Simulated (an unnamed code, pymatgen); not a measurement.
# AlTlVS4: diffraction from a script

Wanted: positions, intensities and indices of the lines of AlTlVS4. A made-up structure: cell and coordinates come from a PBEsol relaxation of a made-up starting structure.

Library: pymatgen 2026.9.24; kinematic powder neutron diffraction, constant wavelength, bound coherent scattering lengths of natural elements, Lorentz factor 1/(sin² θ cos θ), nuclear scattering alone.

## Run 1: neutrons of λ = 2.41 Å

Contents of sample.cif:

```cif
data_sample
_cell_length_a 3.70065
_cell_length_b 3.70065
_cell_length_c 41.65665
_cell_angle_alpha 90.0000
_cell_angle_beta 90.0000
_cell_angle_gamma 120.0000
_space_group_name_H-M_alt 'R3m'
_space_group_IT_number 160
loop_
_space_group_symop_operation_xyz
  'x,y,z'
  '-y,x-y,z'
  '-x+y,-x,z'
  '-y,-x,z'
  '-x+y,y,z'
  'x,x-y,z'
  'x+666667/1000000,y+333333/1000000,z+333333/1000000'
  '-y+666667/1000000,x-y+333333/1000000,z+333333/1000000'
  '-x+y+666667/1000000,-x+333333/1000000,z+333333/1000000'
  '-y+666667/1000000,-x+333333/1000000,z+333333/1000000'
  '-x+y+666667/1000000,y+333333/1000000,z+333333/1000000'
  'x+666667/1000000,x-y+333333/1000000,z+333333/1000000'
  'x+333333/1000000,y+666667/1000000,z+666667/1000000'
  '-y+333333/1000000,x-y+666667/1000000,z+666667/1000000'
  '-x+y+333333/1000000,-x+666667/1000000,z+666667/1000000'
  '-y+333333/1000000,-x+666667/1000000,z+666667/1000000'
  '-x+y+333333/1000000,y+666667/1000000,z+666667/1000000'
  'x+333333/1000000,x-y+666667/1000000,z+666667/1000000'
loop_
_atom_site_label
_atom_site_type_symbol
_atom_site_fract_x
_atom_site_fract_y
_atom_site_fract_z
_atom_site_occupancy
  Tl1 Tl 0.666667 0.333333 0.32334 1
  V1 V 0.666667 0.333333 0.10678 1
  S1 S 0.666667 0.333333 0.05817 1
  S2 S 0.000000 0.000000 0.28077 1
  S3 S 0.000000 0.000000 0.12614 1
  S4 S 0.666667 0.333333 0.20574 1
  Al1 Al 0.000000 0.000000 0.22893 1
```

run.py:

```python
from pymatgen.analysis.diffraction.neutron import NDCalculator
from pymatgen.core import Structure

s = Structure.from_file("sample.cif")
print(s.composition.formula, "|", len(s), "sites | density %.3f g/cm^3" % s.density)
calc = NDCalculator(wavelength=2.41, debye_waller_factors={"Tl": 0.57, "V": 1.08, "S": 1.06, "Al": 0.87})
pat = calc.get_pattern(s, two_theta_range=(10, 70))
from math import pi
print("  2theta        Q        d        I  hkl")
for tt, d, i, hkls in zip(pat.x, pat.d_hkls, pat.y, pat.hkls):
    if i >= 1:
        print(f"{tt:8.3f} {2 * pi / d:8.4f} {d:8.4f} {i:8.2f}  " + " ".join("(" + " ".join(map(str, h["hkl"])) + ")x%d" % h["multiplicity"] for h in hkls))
```

```console
$ python run.py
```

```text
Al3 Tl3 V3 S12 | 21 sites | density 4.140 g/cm^3
  2theta        Q        d        I  hkl
  19.990   0.9050   6.9428     9.04  (0 0 0 6)x2
  30.181   1.3575   4.6285    25.90  (0 0 0 9)x2
  40.623   1.8100   3.4714    18.21  (0 0 0 12)x2
  44.309   1.9663   3.1954    68.95  (1 0 -1 1)x12
  46.332   2.0513   3.0631    44.69  (1 0 -1 4)x12
  47.513   2.1006   2.9912     1.81  (1 0 -1 5)x12
  50.561   2.2267   2.8217    89.46  (1 0 -1 7)x12
  51.431   2.2625   2.7771    13.23  (0 0 0 15)x2
  52.399   2.3021   2.7293   100.00  (1 0 -1 8)x12
  56.639   2.4736   2.5401    13.28  (1 0 -1 10)x12
  59.018   2.5684   2.4464    11.39  (1 0 -1 11)x12
  62.756   2.7150   2.3143     9.20  (0 0 0 18)x2
  64.251   2.7728   2.2660    14.92  (1 0 -1 13)x12
  67.092   2.8814   2.1806    29.99  (1 0 -1 14)x12
```

Run time: 1.4 s on 4 threads of Arm Neoverse V1, with other jobs on the host, peak memory 0.17 GiB.

14 lines are printed; the strongest is 018 at 52.40° (d = 2.729 Å).

**Reading.** The cell of run 1 is trigonal, R3m. All indices obey -h+k+l=3n, so the lattice is rhombohedrally centred (R). The space group sets no further condition on zones or rows. Absences alone leave R3, R-3, R32, R3m and R-3m; intensities must choose among them. pymatgen writes hexagonal indices with four numbers and prints one member of each family of equal d, which need not be the member that the centring allows; its multiplicities count absent members too.

[Logs are printed without paths, hosts, clocks, repeated set-up lines and the standing remarks that a program may print on its own settings, such as how far it seeks lower states.]

[A formula made up here can match a known compound.]
